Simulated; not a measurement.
# Calculated records

**Alpha-In2S3 ferroelectric layer monolayer in a perpendicular field**

The cell holds 5 atoms: 3 S and 2 In. Cell: a = 3.882 Å, b = 3.882 Å, c = 24.393 Å, α = 90.0°, β = 90.0°, γ = 120.0°. Vacuum lies along c.

```xyz
5
Lattice="3.8816 0.0000 0.0000 -1.9408 3.3615 0.0000 0.0000 0.0000 24.3934" Properties=species:S:1:pos:R:3
S     0.0000    0.0000    9.0000
In    0.0000    2.2410   10.1616
S     0.0000    2.2410   12.5563
In    1.9408    1.1205   14.1748
S     0.0000    0.0000   15.3934
```

```
method                                     : plane-wave DFT, PBE-D3(BJ), built-in PAW (and 1 further level or step)
program                                    : unnamed code
settings of one run                        : cutoff 420 eV, 12×12×1 k-mesh, smearing width 0.02585 eV, 1 layers, stack alpha-In2S3 ferroelectric layer monolayer
cost                                       : 4 runs, 84 s in all on 2 threads of Intel Xeon 6975P-C (Granite Rapids), shared host (the runs of this entry)
notes                                      : The program’s warnings: xc potential rough in thin density. Semilocal functionals give gaps that are too small, and excitons are not included. Spin-orbit coupling is left out, which matters for the bands of elements this heavy.
gap without field                          : 1.23 eV
ionisation energy, upper face              : 7.03 eV
electron affinity, upper face              : 5.81 eV
step between the vacuum levels             : 1.47 eV
equivalent conductor thickness, atoms held : 7.81 Å
```

The induced dipole equals that of a perfect conductor 7.81 Å thick, while the outer atoms lie 6.39 Å apart; an out-of-plane ε follows only once a thickness t is chosen, by 1 − 1/ε = 7.81 Å / t. The two faces differ: the vacuum level above lies 1.47 eV higher than the one below.

[Logs are printed without paths, hosts, clocks, repeated set-up lines and the standing remarks that a program may print on its own settings, such as how far it seeks lower states.]

[Hosts, paths, dates, database ids (printed as entryN), source tags and the programs' standing remarks are cut or masked in the printed files.]

[Maps of the electrostatic potential energy from the program leave out the sawtooth potential of an applied field or a dipole correction, so their vacuum need not be flat; planar profiles and work functions include it.]
